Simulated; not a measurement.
**How fast states decay through BaAsCSCl**

Wanted: the relaxed cell of BaAsCSCl, its band edges and its decay constants. It is built by putting As for N in the BaCSNCl structure of space group P2_1/m, with the volume rescaled by atomic radii. The parent structure comes from the Materials Project.

Program: an electronic-structure code. Level of theory: LDA DFT, plane waves, PAW files, in the first sound run; inputs show where later runs differ. Results are calculated unless marked as measured.

The structure was built from a prototype and need not be the compound's stable phase.

## Step 1: Set-up

Symmetry: P2_1/m, No. 11, monoclinic system. Conventional cell: a = 6.159 Å, b = 4.885 Å, c = 9.276 Å, α = 90.00°, β = 98.71°, γ = 90.00°. Nearest to Ba lie 2 As at 3.02 Å and 4 Cl at 3.33 to 3.39 Å and 3 S at 3.57 to 3.72 Å. Nearest to C lie 1 As at 1.24 Å and 1 S at 1.70 Å. Nearest to S lie 1 C at 1.70 Å and 2 As at 2.94 to 3.43 Å and 3 Ba at 3.57 to 3.72 Å. As has 1 C at 1.24 Å and 1 S at 2.94 Å and 2 Ba at 3.02 Å nearest. Cl has 4 Ba at 3.33 to 3.39 Å nearest. It derives from BaCSNCl. As for N in the BaCSNCl structure of space group P2_1/m. Farther neighbours and most contacts between anions are not listed.

## Step 2: Cell and atoms at rest

The substituted atoms don't fit the parent's cell, so cell and atoms relax together. A small smearing keeps the run stable in case the gap closes on the way.

input.yaml

```yaml
crystal:
  lattice:
    - [6.159262053, 0.0, 0.0]
    - [0.0, 4.8850424938, 0.0]
    - [-1.4048038069, 0.0, 9.168717262]
  atoms:
    - { symbol: Ba, position: [0.789897, 0.75, 0.698589] }
    - { symbol: Ba, position: [0.210103, 0.25, 0.301411] }
    - { symbol: C, position: [0.393937, 0.25, 0.845616] }
    - { symbol: C, position: [0.606063, 0.75, 0.154384] }
    - { symbol: S, position: [0.859856, 0.75, 0.103896] }
    - { symbol: S, position: [0.140144, 0.25, 0.896104] }
    - { symbol: As, position: [0.579011, 0.25, 0.809048] }
    - { symbol: As, position: [0.420989, 0.75, 0.190952] }
    - { symbol: Cl, position: [0.747826, 0.25, 0.451632] }
    - { symbol: Cl, position: [0.252174, 0.75, 0.548368] }
kpoints:
  mp_grid: { grid: [4, 4, 4] }
scf:
  occupations: { method: gaussian, width: 0.03 }
hamiltonian:
  xc: lda
output:
  forces: true
  stress: true
relax:
  f_tol: 0.02
  max_steps: 60
  cell: {}
```

Started as:

```bash
$ dft run input.yaml --threads 2 --pin off --max-ram 4096MiB --backend cpu --events-out ev --progress --plain --runs-dir out
```

Numbers of over 12 decimals in the logs are rounded to 6 here.

The log of the run:

```text
Engine: dft, x86_64-unknown-linux-gnu
Pseudopotentials: kind: paw
Pseudopotential: Ba, paw, valence charge 10, recommended cutoff 420 eV (normal), Ba.paw
Pseudopotential: C, paw, valence charge 4, recommended cutoff 420 eV (normal), C.paw
Pseudopotential: S, paw, valence charge 6, recommended cutoff 420 eV (normal), S.paw
Pseudopotential: As, paw, valence charge 15, recommended cutoff 420 eV (normal), As.paw
Pseudopotential: Cl, paw, valence charge 7, recommended cutoff 420 eV (normal), Cl.paw
Functional definition: SPW92
  exchange = slater_x
  correlation = pw_c
Crystal: 10 atoms, lattice volume = 275.871 Å³
Basis set: ecut = 420 eV, 5379 PW (Γ)
Bands: 52, of which v1, the nominal top of the filled ones, is band 42 counted from 1 (41 counted from 0)
Symmetry: 4 space group operations
Space group: P21/m (ITA 11), of the structure as read, at distance tolerance 6.5e-5 Å
k-points: 30 of 64
Non-local potential: Ba, projectors of the file, l = 0: 3, l = 1: 2, l = 2: 2, l = 3: 2
Non-local potential: C, projectors of the file, l = 0: 2, l = 1: 2, l = 2: 1
Non-local potential: S, projectors of the file, l = 0: 2, l = 1: 2, l = 2: 2
Non-local potential: As, projectors of the file, l = 0: 2, l = 1: 2, l = 2: 3, l = 3: 1
Non-local potential: Cl, projectors of the file, l = 0: 2, l = 1: 2, l = 2: 2
PAW form: soft (Blöchl's): semilocal exchange-correlation on the pseudo side does not see the compensation charge
PAW frozen core: Ba, regenerated for the run's functional, and the local potential with it (the file was generated under x = pbe(κ = 0.804, μ = 0.219515), c = pbe(β = 0.066725))
PAW frozen core: C, regenerated for the run's functional, and the local potential with it (the file was generated under x = pbe(κ = 0.804, μ = 0.219515), c = pbe(β = 0.066725))
PAW frozen core: S, regenerated for the run's functional, and the local potential with it (the file was generated under x = pbe(κ = 0.804, μ = 0.219515), c = pbe(β = 0.066725))
PAW frozen core: As, regenerated for the run's functional, and the local potential with it (the file was generated under x = pbe(κ = 0.804, μ = 0.219515), c = pbe(β = 0.066725))
PAW frozen core: Cl, regenerated for the run's functional, and the local potential with it (the file was generated under x = pbe(κ = 0.804, μ = 0.219515), c = pbe(β = 0.066725))
PAW one-centre angular grid: Ba, 194 points (default); XC on 64 Gauss nodes
PAW one-centre angular grid: C, 110 points (default); XC on 64 Gauss nodes
PAW one-centre angular grid: S, 110 points (default); XC on 64 Gauss nodes
PAW one-centre angular grid: As, 590 points (default); XC on 64 Gauss nodes
PAW one-centre angular grid: Cl, 110 points (default); XC on 64 Gauss nodes
Initial density: superposition of atomic densities (neutral atoms: chi_scale 0, normalization atom), corrected by the library's trained network
Initial wavefunctions: pseudopotential atomic-orbital guess
Functional: x = slater, c = lda
SCF iter   1: F=—  HF=-25405.775794 eV  |F-HF|=—  |Δ(HF+E_count)|=         —  Δρ=7.37e-3  dr2=1.25e-1  ethr=1.77e-3  ⟨swp⟩=9.9  Hψ=7898  notcnv=0  defer=7
preconditioner: auto → Resta (q_TF=auto, 2.238 Å⁻¹)  ε∞=3.6  [insulator: Δε(μ)=2.553 eV  Ē_g=10.831 eV  σ=0.030 eV  W_gap=1.00  n_scr=48 (ndim 8)  ℏωp=17.3 eV  f_vac=0.058  D(μ)=0.00/eV (n_scr^D=0)  ε∞_Penn≈3.6]
SCF iter   2: F=—  HF=-25405.779726 eV  |F-HF|=—  |Δ(HF+E_count)|=   3.93e-3  Δρ=3.79e-3  dr2=3.74e-2  ethr=1.49e-4  ⟨swp⟩=2.8  Hψ=2496  notcnv=0  defer=137
SCF iter   3: F=—  HF=-25405.783623 eV  |F-HF|=—  |Δ(HF+E_count)|=   3.90e-3  Δρ=1.51e-3  dr2=9.51e-3  ethr=4.45e-5  ⟨swp⟩=3.0  Hψ=3009  notcnv=0  defer=137
SCF iter   4: F=—  HF=-25405.781467 eV  |F-HF|=—  |Δ(HF+E_count)|=   2.16e-3  Δρ=3.56e-4  dr2=3.87e-4  ethr=1.13e-5  ⟨swp⟩=2.0  Hψ=2746  notcnv=0  defer=137
SCF iter   5: F=—  HF=-25405.781459 eV  |F-HF|=—  |Δ(HF+E_count)|=   8.09e-6  Δρ=1.44e-4  dr2=9.76e-5  ethr=4.61e-7  ⟨swp⟩=2.0  Hψ=2371  notcnv=0  defer=137
SCF iter   6: F=—  HF=-25405.781531 eV  |F-HF|=—  |Δ(HF+E_count)|=   7.17e-5  Δρ=5.29e-5  dr2=1.30e-5  ethr=1.16e-7  ⟨swp⟩=2.0  Hψ=2331  notcnv=0  defer=137
SCF iter   7: F=—  HF=-25405.781535 eV  |F-HF|=—  |Δ(HF+E_count)|=   3.50e-6  Δρ=1.57e-5  dr2=1.17e-6  ethr=1.54e-8  ⟨swp⟩=2.0  Hψ=2070  notcnv=0  defer=137
SCF iter   8: F=—  HF=-25405.781534 eV  |F-HF|=—  |Δ(HF+E_count)|=   2.55e-8  Δρ=5.06e-6  dr2=1.17e-7  ethr=1.39e-9  ⟨swp⟩=2.0  Hψ=2683  notcnv=0  defer=137
SCF iter   9: F=-25405.781534 eV  HF=-25405.781534 eV  |F-HF|=2.46e-9  |Δ(HF+E_count)|=   1.86e-8  Δρ=2.02e-6  dr2=1.60e-8  ethr=1.19e-10  ⟨swp⟩=4.8  Hψ=5526  notcnv=0
SCF 1 converged in 9 iterations: F = -25405.781534 eV  dr2 = 1.60e-8
  greatest PAW one-centre occupation: 0.999 electrons in one spin orbital (limit 2), on the As atom at site 7 (counted from 0), in its partial waves of l = 2
relax step   1: F+E_penalty+E_count = -25405.78153448 eV  Δ(F+E_penalty+E_count) = +0.000e0 eV  max|allowed force component| = 5.788e1 eV/Å  Δτ_max = 0.0000 Å  P = +25.785 GPa  Ω = 275.871 Å³  (9 SCF iters, dr2 threshold 1.00e-7 eV, accepted)
Crystal: 10 atoms, lattice volume = 272.148 Å³
Basis set: ecut = 420 eV, 5339 PW (Γ)
Initial density: handed on by an earlier stage of this run
Initial wavefunctions: those handed on with the density
iter 1 solved again at ethr=2.56e-3 eV; its pass at ethr=3.10e-3 eV (dr2=2.15e0 eV) is discarded
SCF iter   1: F=—  HF=-25423.000796 eV  |F-HF|=—  |Δ(HF+E_count)|=         —  Δρ=2.71e-2  dr2=2.18e0  ethr=2.56e-3  ⟨swp⟩=1.1  Hψ=9256  notcnv=0
preconditioner: auto → Resta (q_TF=auto, 2.243 Å⁻¹)  ε∞=3.7  [insulator: Δε(μ)=2.021 eV  Ē_g=10.616 eV  σ=0.030 eV  W_gap=1.00  n_scr=48 (ndim 8)  ℏωp=17.4 eV  f_vac=0.049  D(μ)=0.00/eV (n_scr^D=0)  ε∞_Penn≈3.7]
SCF iter   2: F=—  HF=-25422.506857 eV  |F-HF|=—  |Δ(HF+E_count)|=   4.94e-1  Δρ=1.17e-2  dr2=3.06e-1  ethr=2.56e-3  ⟨swp⟩=3.2  Hψ=2796  notcnv=0
SCF iter   3: F=—  HF=-25422.443009 eV  |F-HF|=—  |Δ(HF+E_count)|=   6.38e-2  Δρ=4.88e-3  dr2=6.00e-2  ethr=3.64e-4  ⟨swp⟩=3.0  Hψ=2847  notcnv=0  defer=166
SCF iter   4: F=—  HF=-25422.433299 eV  |F-HF|=—  |Δ(HF+E_count)|=   9.71e-3  Δρ=9.10e-4  dr2=2.98e-3  ethr=7.15e-5  ⟨swp⟩=3.0  Hψ=2697  notcnv=0  defer=166
SCF iter   5: F=—  HF=-25422.433025 eV  |F-HF|=—  |Δ(HF+E_count)|=   2.75e-4  Δρ=2.88e-4  dr2=4.22e-4  ethr=3.55e-6  ⟨swp⟩=2.0  Hψ=2646  notcnv=0  defer=166
SCF iter   6: F=—  HF=-25422.433065 eV  |F-HF|=—  |Δ(HF+E_count)|=   4.05e-5  Δρ=1.18e-4  dr2=5.90e-5  ethr=5.03e-7  ⟨swp⟩=2.0  Hψ=2742  notcnv=0  defer=166
[...]
relax step  23: F+E_penalty+E_count = -25425.83679298 eV  Δ(F+E_penalty+E_count) = +5.008e-4 eV  max|allowed force component| = 4.541e-2 eV/Å  Δτ_max = 0.0393 Å  P = +0.093 GPa  Ω = 227.128 Å³  energy of the carried Pulay correction = +3.590e-2 eV  (6 SCF iters, dr2 threshold 3.06e-7 eV, accepted)
relax step  24: F+E_penalty+E_count = -25425.83868455 eV  Δ(F+E_penalty+E_count) = -1.892e-3 eV  max|allowed force component| = 3.299e-2 eV/Å  Δτ_max = 0.0173 Å  P = +0.040 GPa  Ω = 226.976 Å³  energy of the carried Pulay correction = +3.602e-2 eV  (6 SCF iters, dr2 threshold 2.25e-7 eV, accepted)
relax step  25: F+E_penalty+E_count = -25425.83876453 eV  Δ(F+E_penalty+E_count) = -7.998e-5 eV  max|allowed force component| = 2.513e-2 eV/Å  Δτ_max = 0.0019 Å  P = +0.043 GPa  Ω = 226.931 Å³  energy of the carried Pulay correction = +3.606e-2 eV  (6 SCF iters, dr2 threshold 6.80e-8 eV, accepted)
relax step  26: F+E_penalty+E_count = -25425.83899606 eV  Δ(F+E_penalty+E_count) = -2.315e-4 eV  max|allowed force component| = 1.018e-2 eV/Å  Δτ_max = 0.0085 Å  P = +0.013 GPa  Ω = 226.889 Å³  energy of the carried Pulay correction = +3.609e-2 eV  (6 SCF iters, dr2 threshold 3.95e-8 eV, accepted)
relax step  27: F+E_penalty+E_count = -25425.89709994 eV  Δ(F+E_penalty+E_count) = -5.810e-2 eV  max|allowed force component| = 1.354e-2 eV/Å  Δτ_max = 0.0000 Å  P = +0.215 GPa  Ω = 226.889 Å³  stress off target by 7.03e-1 GPa  SCF on the basis re-selected at this cell (its energy is not comparable with the rows above)  (7 SCF iters)
relax step  28: F+E_penalty+E_count = -25425.90294557 eV  Δ(F+E_penalty+E_count) = -5.846e-3 eV  max|allowed force component| = 1.113e-1 eV/Å  Δτ_max = 0.0504 Å  P = +0.144 GPa  Ω = 228.757 Å³  energy of the carried Pulay correction = -8.122e-4 eV  (6 SCF iters, dr2 threshold 1.00e-6 eV, accepted)
relax step  29: F+E_penalty+E_count = -25425.90590795 eV  Δ(F+E_penalty+E_count) = -2.962e-3 eV  max|allowed force component| = 3.563e-2 eV/Å  Δτ_max = 0.0420 Å  P = -0.037 GPa  Ω = 228.707 Å³  energy of the carried Pulay correction = -7.522e-4 eV  (6 SCF iters, dr2 threshold 9.81e-7 eV, accepted)
relax step  30: F+E_penalty+E_count = -25425.90651848 eV  Δ(F+E_penalty+E_count) = -6.105e-4 eV  max|allowed force component| = 2.705e-2 eV/Å  Δτ_max = 0.0141 Å  P = +0.026 GPa  Ω = 228.233 Å³  energy of the carried Pulay correction = -5.561e-4 eV  (6 SCF iters, dr2 threshold 7.93e-8 eV, accepted)
relax step  31: F+E_penalty+E_count = -25425.90665465 eV  Δ(F+E_penalty+E_count) = -1.362e-4 eV  max|allowed force component| = 8.193e-3 eV/Å  Δτ_max = 0.0098 Å  P = +0.023 GPa  Ω = 228.392 Å³  energy of the carried Pulay correction = -6.242e-4 eV  (6 SCF iters, dr2 threshold 4.57e-8 eV, accepted)
iter 1 solved again at ethr=9.93e-7 eV; its pass at ethr=3.10e-3 eV (dr2=8.35e-4 eV) is discarded
SCF iter   1: F=—  HF=-25425.907648 eV  |F-HF|=—  |Δ(HF+E_count)|=         —  Δρ=3.94e-5  dr2=4.28e-7  ethr=9.93e-7  ⟨swp⟩=3.0  Hψ=11619  notcnv=0
eigensolver tolerance schedule: the retry pair's looser diagonalisation over-reported the residual by 1948.11 of it (diagonalisation noise at 1.66 of the residual, at the tolerance the schedule requests for it); recorded, not acted on — ethr = c·dr2/N_el stays at c = 1.0e-1
preconditioner: auto → Resta (q_TF=auto, 2.309 Å⁻¹)  ε∞=4.1  [insulator: Δε(μ)=1.152 eV  Ē_g=10.777 eV  σ=0.030 eV  W_gap=1.00  n_scr=42 (ndim 8)  ℏωp=19.0 eV  f_vac=0.000  D(μ)=0.00/eV (n_scr^D=0)  ε∞_Penn≈4.1]
SCF iter   2: F=—  HF=-25425.907576 eV  |F-HF|=—  |Δ(HF+E_count)|=   7.22e-5  Δρ=2.07e-5  dr2=1.16e-7  ethr=5.10e-10  ⟨swp⟩=2.8  Hψ=3212  notcnv=0
SCF iter   3: F=—  HF=-25425.907577 eV  |F-HF|=—  |Δ(HF+E_count)|=   2.62e-7  Δρ=4.14e-6  dr2=7.77e-9  ethr=1.38e-10  ⟨swp⟩=2.0  Hψ=2820  notcnv=0
SCF iter   4: F=—  HF=-25425.907577 eV  |F-HF|=—  |Δ(HF+E_count)|=   2.09e-9  Δρ=6.56e-7  dr2=8.46e-10  ethr=9.25e-12  ⟨swp⟩=2.0  Hψ=2820  notcnv=0
iter 5 did not close the SCF: its close was put off for the readings that it lacked (scf_convergence_deferred on its scf_iter line)
SCF iter   5: F=-25425.907577 eV  HF=-25425.907577 eV  |F-HF|=2.18e-11  |Δ(HF+E_count)|=  7.64e-10  Δρ=1.55e-7  dr2=3.86e-11  ethr=1.01e-12  ⟨swp⟩=2.0  Hψ=2820  notcnv=0
SCF iter   6: F=-25425.907577 eV  HF=-25425.907577 eV  |F-HF|=7.28e-12  |Δ(HF+E_count)|=  7.28e-12  Δρ=3.07e-8  dr2=2.89e-12  ethr=1.00e-12  ⟨swp⟩=3.0  Hψ=5720  notcnv=0
SCF 32 converged in 6 iterations: F = -25425.907577 eV  dr2 = 2.89e-12
relax step  32: F+E_penalty+E_count = -25425.90757657 eV  Δ(F+E_penalty+E_count) = -9.219e-4 eV  max|allowed force component| = 7.969e-3 eV/Å  Δτ_max = 0.0000 Å  P = +0.028 GPa  Ω = 228.392 Å³  stress off target by 4.30e-2 GPa  SCF on the basis re-selected at this cell (its energy is not comparable with the rows above)  (6 SCF iters)
basis re-selected at this cell: Δ(F+E_penalty+E_count) = -9.219e-4 eV, ΔP = +0.005 GPa vs the last step (what re-selecting the basis moved, of the pressure what is left beyond the Pulay correction that the steps carried, after the strain that the cell walked since its last selection, with what the two solves' SCF thresholds leave and, on support functions, any second-order correction that the steps lacked; it is no m [...]
SCF converged after 6 iterations
Free energy (F): -25425.907577 eV
Harris-Foulkes:  -25425.907577 eV  (|F-HF|=7.28e-12)
Internal energy: -25425.907577 eV  (E = F + TS)
E sigma→0 (E₀):  -25425.907577 eV
Fermi energy:    7.679452 eV
--- Per-component energies (eV) ---
  E_band       = -661.550191
  E_kinetic    = 1257.166489
  E_local      = -5899.880145  (includes V_loc(G=0)·N_el)
  E_nonlocal   = -1033.054778
  E_hartree    = 2812.303995
  E_xc         = -990.780007
  E_vxc        = -966.804957  (∫ρ·V_xc dr)
  E_paw        = -16192.852925  (= ΣΔE_a)
  E_vpaw       = 356.415034  (= ΣTr[D̂ρ^β])
  E_aug_tail   = 0.000235  (compensation charges beyond the density's cutoff)
  E_ewald      = -5384.338974
  E_core_change = 5.528535  (= ΣΔE_core)
  E_smearing   = -0.000000  (= −TS)
  E_closure    = 0.000000  (closes the sum)
  Σ components = -25425.907577   (vs F -25425.907577, Δ=0.00e0)
--- Forces (eV/Å), atoms counted from 1 ---
  atom   1  Ba     0.00204699    -0.00000000    -0.00140969
  atom   2  Ba    -0.00204699     0.00000000     0.00140969
  atom   3  C     -0.00796920     0.00000000     0.00234131
  atom   4  C      0.00796920    -0.00000000    -0.00234131
  atom   5  S     -0.00644519     0.00000000    -0.00042093
  atom   6  S      0.00644519    -0.00000000     0.00042093
  atom   7  As     0.00198986     0.00000000     0.00006774
  atom   8  As    -0.00198986    -0.00000000    -0.00006774
  atom   9  Cl     0.00432329    -0.00000000     0.00029518
  atom  10  Cl    -0.00432329     0.00000000    -0.00029518
  max |Σ_I F_I| component: 8.67e-19 eV/Å
--- Stress (GPa, compression-positive) ---
        0.041199       0.000000       0.008746
        0.000000       0.041166      -0.000000
        0.008746      -0.000000       0.001209
  P = ⅓ Tr σ = 0.0279 GPa (0.279 kbar)
--- Relaxed structure (30 steps of the walk, 29 accepted, 2 SCFs on fresh bases) ---
  F+E_penalty+E_count = -25425.90757657 eV   max|allowed force component| = 7.969e-3 eV/Å   (the final SCF, on the basis selected at the relaxed cell)
  cell:  # Å, volume = 228.3924 Å³
    - [6.345959, 0, 0.454548]
    - [0, 5.902705, 0]
    - [-0.770742, 0, 6.042034]
  atoms:
    - { symbol: Ba, position: [0.754187, 0.750000, 0.631582] }
    - { symbol: Ba, position: [0.245813, 0.250000, 0.368418] }
    - { symbol: C, position: [0.336218, 0.250000, 0.860721] }
    - { symbol: C, position: [0.663782, 0.750000, 0.139279] }
    - { symbol: S, position: [0.916972, 0.750000, 0.135811] }
    - { symbol: S, position: [0.083028, 0.250000, 0.864189] }
    - { symbol: As, position: [0.603835, 0.250000, 0.881331] }
    - { symbol: As, position: [0.396165, 0.750000, 0.118669] }
    - { symbol: Cl, position: [0.750775, 0.250000, 0.403773] }
    - { symbol: Cl, position: [0.249225, 0.750000, 0.596227] }
```

It took 3.9 min on 2 threads of Intel Xeon Platinum 8559C (Emerald Rapids), shared host; peak memory 0.84 GiB; 7.6 min of CPU time.

Relaxation path (22 of 32):

```
step  energy less that of the first step (eV)  largest force component (eV/Å)  pressure (GPa)  volume (Å³)
   1                                   0.0000                         57.8768           25.78       275.87
   2                                 -16.6515                         14.8162            5.79       272.15
   4                                 -19.6114                          1.2436            1.52       248.75
   5                                 -19.7403                          0.7554            1.12       247.83
   7                                 -19.8782                          0.1015           -0.20       249.35
   8                                 -19.9095                          0.3175           -0.29       246.00
  10                                 -19.9293                          0.0462           -0.05       243.09
  11                                 -19.9331                          0.0337            0.01       242.25
  13                                 -19.9461                          0.0881           -0.08       238.03
  14                                 -19.9552                          0.1491           -0.33       236.34
  16                                 -19.9949                          0.2103            0.34       231.20
  17                                 -19.9127                          0.8507           -1.09       228.68
  19                                 -20.0241                          0.2614           -0.09       228.99
  20                                 -20.0440                          0.2481           -0.02       225.76
  22                                 -20.0558                          0.0700            0.08       226.31
  23                                 -20.0553                          0.0454            0.09       227.13
  25                                 -20.0572                          0.0251            0.04       226.93
  26                                 -20.0575                          0.0102            0.01       226.89
  28                                 -20.1214                          0.1113            0.14       228.76
  29                                 -20.1244                          0.0356           -0.04       228.71
  31                                 -20.1251                          0.0082            0.02       228.39
 32*                                 -20.1260                          0.0080            0.03       228.39
```

Relaxation steps marked * repeat the geometry before them on a plane-wave basis chosen anew for their cell, so energy and pressure can jump there. Other such steps can lie between the rows shown. Relaxation step 17 was tried and not accepted.

Forces are held to the 4 operations that the run works with; a distortion that breaks them can't arise in this run.

```
     cell as run  before  after   change
           a (Å)   6.159  6.362   +3.3 %
           b (Å)   4.885  5.903  +20.8 %
           c (Å)   9.276  6.091  -34.3 %
           β (°)   98.71  93.17   -5.6 %
volume (Å³/atom)   27.59  22.84  -17.2 %
```

The atoms that moved most (Å, as changes of fractional coordinates times the final cell):

```
atom      dx     dy      dz  length
 As7   0.102  0.000   0.448   0.459
 As8  -0.102  0.000  -0.448   0.459
 Ba2   0.175  0.000   0.421   0.456
 Ba1  -0.175  0.000  -0.421   0.456
  S5   0.338  0.000   0.219   0.403
  S6  -0.338  0.000  -0.219   0.403
  C4   0.378  0.000  -0.065   0.383
  C3  -0.378  0.000   0.065   0.383
```

The relaxed structure:

```cif
data_structure
_symmetry_space_group_name_H-M 'P 1'
_symmetry_Int_Tables_number 1
_cell_length_a 6.3622
_cell_length_b 5.9027
_cell_length_c 6.0910
_cell_angle_alpha 90.000
_cell_angle_beta 93.173
_cell_angle_gamma 90.000
_cell_volume 228.39
loop_
_atom_site_label
_atom_site_type_symbol
_atom_site_fract_x
_atom_site_fract_y
_atom_site_fract_z
_atom_site_occupancy
Ba1 Ba 0.75419 0.75000 0.63158 1
Ba2 Ba 0.24581 0.25000 0.36842 1
C3 C 0.33622 0.25000 0.86072 1
C4 C 0.66378 0.75000 0.13928 1
S5 S 0.91697 0.75000 0.13581 1
S6 S 0.08303 0.25000 0.86419 1
As7 As 0.60384 0.25000 0.88133 1
As8 As 0.39616 0.75000 0.11867 1
Cl9 Cl 0.75078 0.25000 0.40377 1
Cl10 Cl 0.24922 0.75000 0.59623 1
```

This step gave:

| Item | Value |
| --- | --- |
| free energy | -25425.9076 eV |
| Fermi energy | 7.679 eV |
| pressure | 0.02786 GPa |

The largest force component on a free atom ends at 0.0080 eV/Å.

[end of part 1 of 3]

[Logs are printed without paths, hosts, clocks, repeated set-up lines and the standing remarks that a program may print on its own settings, such as how far it seeks lower states.]

[Hosts, paths, dates, database ids (printed as entryN), source tags and the programs' standing remarks are cut or masked in the printed files.]
